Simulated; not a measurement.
# A defect in a wire: V wire along [111], 2 atoms a period, vacancy of one V, part 2 of 4

Aim: how much does this defect scatter, and at which energies?

DFT PBE, plane waves, PAW; relaxation of a wire's period (the session's first sound run).

So far. Step 2 (Relaxing the period): The cell's length comes to 2.649 Å with no moment.

### 3. The wire at its relaxed period

This step: DFT PBE, plane waves, PAW; channels and complex bands of a perfect wire.

At the relaxed period the Bloch states of the perfect wire are found at each energy: those that move forward count the open channels, and those that decay describe how a disturbance dies away inside the wire itself. An energy step of 0.05 eV is too coarse for the program's thermal average, and saves time.

Input file input.yaml:

```yaml
crystal:
  lattice:
    - [8.914, 0.0, 0.0]
    - [0.0, 8.021, 0.0]
    - [0.0, 0.0, 2.6485153853]
  atoms:
    - { symbol: V, position: [0.433670312, 0.432535416, 0.182597015] }
    - { symbol: V, position: [0.566357652, 0.567422493, 0.484069652] }
kpoints:
  mp_grid: { grid: [1, 1, 31] }
scf:
  occupations: { method: fermi_dirac, width: 0.05 }
hamiltonian:
  xc: pbe
output:
  transmission:
    e_range: [-1.5, 1.5]
    de: 0.05
    kmesh: [1, 1]
    reduced_basis: true
    leads: [[0, 0]]
basis:
  ecutwfc: "340 eV"
```

The run is started by

```
dft run input.yaml --threads 8 --pin off --max-ram 16384MiB --backend cpu --events-out ev --progress --plain --runs-dir out
```

Numbers of over 12 decimals in the logs are rounded to 6 here.

What it wrote:

```text
Warning: basis.ecutwfc = 340 eV is below the records' recommended 420 eV, and the density's cutoff is lower with it unless basis.ecutrho_ratio is high enough to keep the records' density cutoff: compare with a run at a higher cutoff
[...]
Crystal: 2 atoms, lattice volume = 189.367 Å³
Basis set: ecut = 340 eV, 2653 PW (Γ)
Bands: 17, of which v1, the nominal top of the filled ones, is band 13 counted from 1 (12 counted from 0)
Symmetry: 2 space group operations
[...]
k-points: 16 of 31
[...]
SCF iter   1: F=—  HF=-5820.058764 eV  |F-HF|=—  |Δ(HF+E_count)|=         —  Δρ=9.96e-3  dr2=3.25e-1  ethr=1.77e-3  ⟨swp⟩=6.1  Hψ=1434  notcnv=0
[...]
SCF iter   8: F=-5820.013071 eV  HF=-5820.013071 eV  |F-HF|=3.86e-8  |Δ(HF+E_count)|=   4.73e-7  Δρ=4.16e-6  dr2=4.86e-8  ethr=3.85e-10  ⟨swp⟩=4.2  Hψ=859  notcnv=0
SCF 1 converged in 8 iterations: F = -5820.013071 eV  dr2 = 4.86e-8
[...]
transmission: 3 of 18 steps passed
transmission: 6 of 18 steps passed
[...]
transmission: 18 of 18 steps passed
SCF converged after 8 iterations
Free energy (F): -5820.013071 eV
[...]
Internal energy: -5819.997554 eV  (E = F + TS)
E sigma→0 (E₀):  -5820.005312 eV
Entropy (-TS):   -0.015517 eV (-7.758 meV/atom)
Fermi energy:    -0.522041 eV
[...]
--- Band table (eV; the first three rows and the last of 16) ---
  k-point 0: bands = [... 9 lower, -3.5309, -2.1139, -1.5858, -1.3655, -0.4201, 0.4254, 0.5073, 1.3748]
  k-point 1: bands = [... 9 lower, -3.5040, -2.1134, -1.5720, -1.3785, -0.3901, 0.2870, 0.6197, 1.3738]
  k-point 2: bands = [... 9 lower, -3.4242, -2.1122, -1.5308, -1.4119, -0.3052, 0.0928, 0.7363, 1.3703]
  k-point 15: bands = [... 9 lower, -2.2212, -2.1820, -1.6021, 0.1781, 1.0834, 1.1586, 1.2753, 2.1524]
--- Transmission ---
  basis      : 507 plane waves across, 3 finite elements along
  points     : 1, standing for a mesh of 1 x 1
  energies   : 61 from -1.500000 to 1.500000 eV about the Fermi level, 0.050000 eV apart; the leads are filled to 0.000000 eV, and channels, transmission and decay are at 0.000000 eV
  crystal 0  : V2, at the sites [0, 0], period 2.6485 Å: whole cells are its period
    offset         : up to 0.0000 Å between an atom of the period and one for which it stands
    channels       : 3.000000e0 a spin
    conductance    : none, the energies end too early or step too widely for 300 K: set another output.transmission.e_range or a lower de, or, where they end at an eighth of basis.ecutwfc, a higher one
```

The job ended after 13 s (8 threads of Arm Neoverse V1, shared host; peak memory 0.92 GiB; 69 s of CPU time).

Numbers from this step:

- energy at zero smearing: -5820.0053 eV
- channels at the energy nearest the Fermi level, one spin: 3
- band gap: 0 eV

The open channels of the lead, one spin by energy, zero at the Fermi level:

```
energy (eV)  open channels of the lead, one spin
      -1.50                                    2
      -1.40                                    2
      -1.30                                    2
      -1.20                                    2
      -1.10                                    2
      -1.00                                    4
      -0.90                                    4
      -0.80                                    3
      -0.65                                    3
      -0.55                                    3
      -0.45                                    3
      -0.35                                    3
      -0.25                                    3
      -0.15                                    3
      -0.05                                    3
       0.00                                    3
       0.05                                    3
       0.15                                    4
       0.25                                    4
       0.35                                    2
       0.45                                    4
       0.55                                    4
       0.65                                    4
       0.80                                    3
       0.90                                    3
       1.00                                    2
       1.10                                    3
       1.20                                    3
       1.30                                    3
       1.40                                    3
       1.50                                    3
```

The slowest values at each energy, most degenerate partners merged, listed up to 1.5 1/Å. The Im kz of the slowest decaying states by energy, zero at the Fermi level:

```csv
energy (eV),decay 1 (Å⁻¹),decay 2 (Å⁻¹),decay 3 (Å⁻¹),decay 4 (Å⁻¹)
-1.50,0.303,0.328,0.414,0.425
-1.35,0.273,0.294,0.339,0.547
-1.20,0.203,0.235,0.241,0.607
-1.05,0.142,0.644,0.881,0.966
-0.90,0.141,0.667,0.866,0.944
-0.75,0.179,0.210,0.683,0.853
-0.60,0.239,0.251,0.692,0.841
-0.45,0.252,0.280,0.696,0.829
-0.30,0.238,0.302,0.696,0.818
-0.15,0.202,0.318,0.693,0.807
0.00,0.135,0.329,0.686,0.795
0.15,0.336,0.676,0.772,0.782
0.30,0.338,0.662,0.745,0.768
0.45,0.337,0.645,0.716,0.752
0.60,0.331,0.623,0.686,0.735
0.75,0.0900,0.320,0.596,0.654
0.90,0.185,0.305,0.562,0.622
1.05,0.241,0.284,0.518,0.587
1.20,0.254,0.282,0.457,0.551
1.35,0.208,0.313,0.356,0.513
1.50,0.120,0.242,0.334,0.470
```

At the computed energy nearest the Fermi level there are 3 channels a spin.

### 4. Relaxation of the scattering region

This step: DFT PBE, plane waves, PAW; relaxation of a junction in a wire, ends held.

System of this step: V wire along [111], 2 atoms a period, vacancy of one V. The cell holds 17 atoms: 17 V. Its edges and angles: a = 8.914 Å, b = 8.021 Å, c = 23.837 Å, α = 90.0°, β = 90.0°, γ = 90.0°. Regions: held atoms, 12 atoms (12 V); free atoms, 5 atoms (5 V). Vacuum lies along a and b. The structure's axis is c.

5 atoms at the defect are free to relax, while 12 stay where the perfect wire has them, so that the ends still repeat as a lead. The cutoff is set under the files' recommended one to save time.

Input file input.yaml:

```yaml
crystal:
  lattice:
    - [8.914, 0.0, 0.0]
    - [0.0, 8.021, 0.0]
    - [0.0, 0.0, 23.8366384677]
  atoms:
    - { symbol: V, position: [0.433670312, 0.432535416, 0.020288557] }
    - { symbol: V, position: [0.566357652, 0.567422493, 0.053785517] }
    - { symbol: V, position: [0.433670312, 0.432535416, 0.131399668] }
    - { symbol: V, position: [0.566357652, 0.567422493, 0.164896628] }
    - { symbol: V, position: [0.433670312, 0.432535416, 0.242510779] }
    - { symbol: V, position: [0.566357652, 0.567422493, 0.276007739] }
    - { symbol: V, position: [0.433670312, 0.432535416, 0.353621891] }
    - { symbol: V, position: [0.569723144, 0.573656129, 0.38711885], spin: 0.6 }
    - { symbol: V, position: [0.566357652, 0.567422493, 0.498229961] }
    - { symbol: V, position: [0.433670312, 0.432535416, 0.575844113] }
    - { symbol: V, position: [0.566357652, 0.567422493, 0.609341072] }
    - { symbol: V, position: [0.433670312, 0.432535416, 0.686955224] }
    - { symbol: V, position: [0.566357652, 0.567422493, 0.720452184] }
    - { symbol: V, position: [0.433670312, 0.432535416, 0.798066335] }
    - { symbol: V, position: [0.566357652, 0.567422493, 0.831563295] }
    - { symbol: V, position: [0.433670312, 0.432535416, 0.909177446] }
    - { symbol: V, position: [0.566357652, 0.567422493, 0.942674406] }
magnetization:
  spin_polarized: true
kpoints:
  mp_grid: { grid: [1, 1, 1] }
scf:
  occupations: { method: fermi_dirac, width: 0.1 }
hamiltonian:
  xc: pbe
relax:
  constraints: [{ sites: [0, 1, 2, 3, 4, 5, 11, 12, 13, 14, 15, 16] }]
  f_tol: 0.07
  max_steps: 30
basis:
  ecutwfc: "340 eV"
```

What it wrote:

```text
[...]
Crystal: 17 atoms, lattice volume = 1704.300 Å³
Basis set: ecut = 340 eV, 24241 PW (Γ), exchange–correlation on 108×100×288 points (8 copies of the dense FFT grid, shifted against one another)
Bands: 133, of which v1, the nominal top of the filled ones, is band 111 counted from 1 (110 counted from 0)
Symmetry: 1 space group operations
[...]
k-points: 1
[...]
Starting moments: Σ|m| = 0.6 μB on 1 of 17 sites
[...]
SCF iter   1: F=—  HF=-49513.224540 eV  |F-HF|=—  |Δ(HF+E_count)|=         —  Δρ=3.78e-2 (↑3.76e-2 ↓3.78e-2)  dr2=3.20e2  dr2_m=4.64e-2  M=0.327 μB ∫|m|=0.578 μB  β_m=0.30  ethr=3.10e-3  ⟨swp⟩=8.0  Hψ=1004  notcnv=0
[...]
SCF iter  31: F=-49467.825367 eV  HF=-49467.825412 eV  |F-HF|=4.55e-5  |Δ(HF+E_count)|=   1.88e-5  Δρ=2.64e-5 (↑2.64e-5 ↓1.96e-5)  dr2=5.08e-5  dr2_m=1.90e-6  M=3.606 μB ∫|m|=5.724 μB  ethr=2.46e-8  ⟨swp⟩=2.5  Hψ=733  notcnv=0
SCF 1 converged in 31 iterations: F = -49467.825367 eV  dr2 = 5.08e-5
[...]
relax step   1: F+E_penalty+E_count = -49467.82536652 eV  Δ(F+E_penalty+E_count) = +0.000e0 eV  max|allowed force component| = 1.358e0 eV/Å  Δτ_max = 0.0000 Å  (31 SCF iters, dr2 threshold 1.00e-4 eV, accepted)
[...]
SCF iter  12: F=-49467.976119 eV  HF=-49467.976206 eV  |F-HF|=8.74e-5  |Δ(HF+E_count)|=   1.88e-5  Δρ=3.26e-5 (↑3.26e-5 ↓2.80e-5)  dr2=9.65e-5  dr2_m=2.78e-6  M=3.813 μB ∫|m|=5.551 μB  ethr=2.59e-8  ⟨swp⟩=2.0  Hψ=822  notcnv=0
SCF 2 converged in 12 iterations: F = -49467.976119 eV  dr2 = 9.65e-5
relax step   2: F+E_penalty+E_count = -49467.97611894 eV  Δ(F+E_penalty+E_count) = -1.508e-1 eV  max|allowed force component| = 8.015e-1 eV/Å  Δτ_max = 0.1459 Å  (12 SCF iters, dr2 threshold 1.00e-4 eV, accepted)
[...]
SCF iter  13: F=-49468.083993 eV  HF=-49468.084013 eV  |F-HF|=2.04e-5  |Δ(HF+E_count)|=   6.05e-7  Δρ=1.99e-5 (↑1.99e-5 ↓1.07e-5)  dr2=2.30e-5  dr2_m=1.34e-6  M=3.870 μB ∫|m|=5.410 μB  ethr=1.28e-8  ⟨swp⟩=2.5  Hψ=705  notcnv=0
SCF 3 converged in 13 iterations: F = -49468.083993 eV  dr2 = 2.30e-5
[...]
relax step   3: F+E_penalty+E_count = -49468.08399296 eV  Δ(F+E_penalty+E_count) = -1.079e-1 eV  max|allowed force component| = 1.970e-1 eV/Å  Δτ_max = 0.1953 Å  (13 SCF iters, dr2 threshold 4.02e-5 eV, accepted)
[...]
relax step   4: F+E_penalty+E_count = -49468.14422898 eV  Δ(F+E_penalty+E_count) = -6.024e-2 eV  max|allowed force component| = 3.272e-1 eV/Å  Δτ_max = 0.2000 Å  (23 SCF iters, accepted)
[...]
relax step   5: F+E_penalty+E_count = -49468.19160228 eV  Δ(F+E_penalty+E_count) = -4.737e-2 eV  max|allowed force component| = 3.172e-1 eV/Å  Δτ_max = 0.1949 Å  (15 SCF iters, dr2 threshold 6.69e-6 eV, accepted)
[...]
relax step   6: F+E_penalty+E_count = -49468.22103561 eV  Δ(F+E_penalty+E_count) = -2.943e-2 eV  max|allowed force component| = 7.665e-2 eV/Å  Δτ_max = 0.1713 Å  (11 SCF iters, dr2 threshold 9.45e-5 eV, accepted)
SCF iter   1: F=—  HF=-49468.217872 eV  |F-HF|=—  |Δ(HF+E_count)|=         —  Δρ=1.54e-3 (↑1.36e-3 ↓1.54e-3)  dr2=8.87e-2  dr2_m=2.00e-2  M=3.469 μB ∫|m|=5.483 μB  β_m=0.30  ethr=9.51e-4  ⟨swp⟩=3.0  Hψ=513  notcnv=0
[...]
SCF iter  16: F=-49468.223390 eV  HF=-49468.223390 eV  |F-HF|=6.14e-8  |Δ(HF+E_count)|=   6.64e-9  Δρ=1.27e-6 (↑1.27e-6 ↓9.74e-7)  dr2=7.84e-8  dr2_m=8.48e-9  M=3.444 μB ∫|m|=5.505 μB  ethr=4.52e-11  ⟨swp⟩=2.0  Hψ=737  notcnv=0
SCF 7 converged in 16 iterations: F = -49468.223390 eV  dr2 = 7.84e-8
relax step   7: F+E_penalty+E_count = -49468.22338986 eV  Δ(F+E_penalty+E_count) = -2.354e-3 eV  max|allowed force component| = 2.759e-2 eV/Å  Δτ_max = 0.0588 Å  (16 SCF iters, accepted)
an SCF from ferromagnetic starting moments (0.00, 0.00, 0.00, 0.00, 0.00, 0.00, 0.00, 0.60, 2.78, 0.00, 0.00, 0.00, 0.00, 0.00, 0.00, 0.00, 0.00 Bohr magnetons, atom by atom) was not made, so that it is not known whether that order lies lower: the deck asks for what bars it, or types moments that do (magnetization.spin_polarized, in the input reference, names some of the keys), or the run goes by scf.lower_state_search: light, the default, which as a rule tries one only behind a close that has lost an order of both signs, or on which an open d or half-filled 4f shell of a PAW file has lost a moment that was set nearer to Hund's than to what is left; [rest of the remark cut]
SCF converged after 16 iterations
Magnetization: 3.4442 μB (112.2221 up, 108.7779 down)
Absolute magnetization: 5.5344 μB (∫|ρ↑−ρ↓|, with the PAW one-centre terms)
[...]
Per-site moments (μB) at R_I (Å): [(-0.00178186, 0.738716), (-0.014181, 0.738716), (0.029827, 0.738716), (-0.019743, 0.738716), (0.00674325, 0.738716), (0.082038, 0.738716), (-0.059778, 0.732336), (-0.188307, 0.732336), (2.600796, 1.064296), (-0.191242, 0.733359), (-0.061566, 0.733359), (0.083830, 0.738716), (0.00954047, 0.738716), (-0.021288, 0.738716), (0.030022, 0.738716), (-0.013495, 0.738716), (-0.00174836, 0.738716)]
Free energy (F): -49468.223390 eV
[...]
Internal energy: -49467.582248 eV  (E = F + TS)
E sigma→0 (E₀):  -49467.902819 eV
Entropy (-TS):   -0.641142 eV (-37.714 meV/atom)
Fermi energy:    -0.730100 eV
[...]
--- Forces (eV/Å), atoms counted from 1 ---
  atom   1  V     -0.00045737    -0.01541728     0.04402334
  atom   2  V      0.01217628     0.00969366    -0.04381224
  atom   3  V      0.00747489     0.01160500     0.05587532
  atom   4  V     -0.05802936    -0.04304444     0.06540953
  atom   5  V      0.00700500    -0.03364142     0.35770483
  atom   6  V      0.09781876     0.12038450    -0.04015505
  atom   7  V     -0.02759374     0.00072077     0.00610186
  atom   8  V      0.01336651    -0.00506555     0.01301700
  atom   9  V      0.00505921     0.00043871    -0.01683787
  atom  10  V      0.01686978     0.01347468    -0.01724351
  atom  11  V     -0.00217945    -0.00636911     0.00626636
  atom  12  V     -0.10903168    -0.11364913     0.07476309
  atom  13  V     -0.00103964     0.02087447    -0.37712375
  atom  14  V      0.05594413     0.04089236    -0.07283994
  atom  15  V     -0.00619562    -0.00692435    -0.05400128
  atom  16  V     -0.01130893    -0.00806534     0.04306139
  atom  17  V      0.00013697     0.01392510    -0.04414041
  max |Σ_I F_I| component: 1.67e-4 eV/Å
--- Relaxed structure (7 steps of the walk, 7 accepted, 0 SCFs on fresh bases) ---
  F+E_penalty+E_count = -49468.22338986 eV   max|allowed force component| = 2.759e-2 eV/Å
  atoms:
    - { symbol: V, position: [0.433670, 0.432535, 0.020288557] }
    - { symbol: V, position: [0.566357652, 0.567422493, 0.053785517] }
    - { symbol: V, position: [0.433670, 0.432535, 0.131399668] }
    - { symbol: V, position: [0.566357652, 0.567422493, 0.164896628] }
    - { symbol: V, position: [0.433670, 0.432535, 0.242510779] }
    - { symbol: V, position: [0.566357652, 0.567422493, 0.276007739] }
    - { symbol: V, position: [0.454355, 0.447395, 0.362259] }
    - { symbol: V, position: [0.592603, 0.593027, 0.384008] }
    - { symbol: V, position: [0.496922, 0.499973, 0.481832] }
    - { symbol: V, position: [0.402986, 0.407119, 0.579330] }
    - { symbol: V, position: [0.543528, 0.551819, 0.600059] }
    - { symbol: V, position: [0.433670, 0.432535, 0.686955224] }
    - { symbol: V, position: [0.566357652, 0.567422493, 0.720452] }
    - { symbol: V, position: [0.433670, 0.432535, 0.798066335] }
    - { symbol: V, position: [0.566357652, 0.567422493, 0.831563] }
    - { symbol: V, position: [0.433670, 0.432535, 0.909177] }
    - { symbol: V, position: [0.566357652, 0.567422493, 0.942674406] }
```

Wall time 56 s (8 threads); peak memory 1.5 GiB.

The steps of the relaxation:

```csv
step,energy less that of the first step (eV),largest force component (eV/Å)
1,0.0000,1.3584
2,-0.1508,0.8015
3,-0.2586,0.1971
4,-0.3189,0.3272
5,-0.3662,0.3172
6,-0.3957,0.0766
7,-0.3980,0.0276
```

The atoms that moved most (Å):

```
atom      dx      dy      dz  length
  V9  -0.619  -0.541  -0.391   0.910
 V10  -0.274  -0.204   0.083   0.351
 V11  -0.204  -0.125  -0.221   0.326
  V7   0.184   0.119   0.206   0.301
  V8   0.204   0.155  -0.074   0.267
```

This step gave:

```
energy at zero smearing : -49467.9028 eV
total moment            : 3.444 μB
absolute moment         : 5.534 μB
```

Site moment by atom:

```
atom  site moment (μB)
  V1              0.00
  V2             -0.01
  V3              0.03
  V4             -0.02
  V5              0.01
  V6              0.08
  V7             -0.06
  V8             -0.19
  V9              2.60
 V10             -0.19
 V11             -0.06
 V12              0.08
 V13              0.01
 V14             -0.02
 V15              0.03
 V16             -0.01
 V17              0.00
```

The largest force component on a free atom ends at 0.028 eV/Å, under the limit of 0.07.  1 atom of the wire itself, hydrogen apart, moved by over 0.45 Å, up to 0.91 Å.

(Continued in part 3 of 4.)

[Logs are printed without paths, hosts, clocks, repeated set-up lines and the standing remarks that a program may print on its own settings, such as how far it seeks lower states.]

[Hosts, paths, dates, database ids (printed as entryN), source tags and the programs' standing remarks are cut or masked in the printed files.]
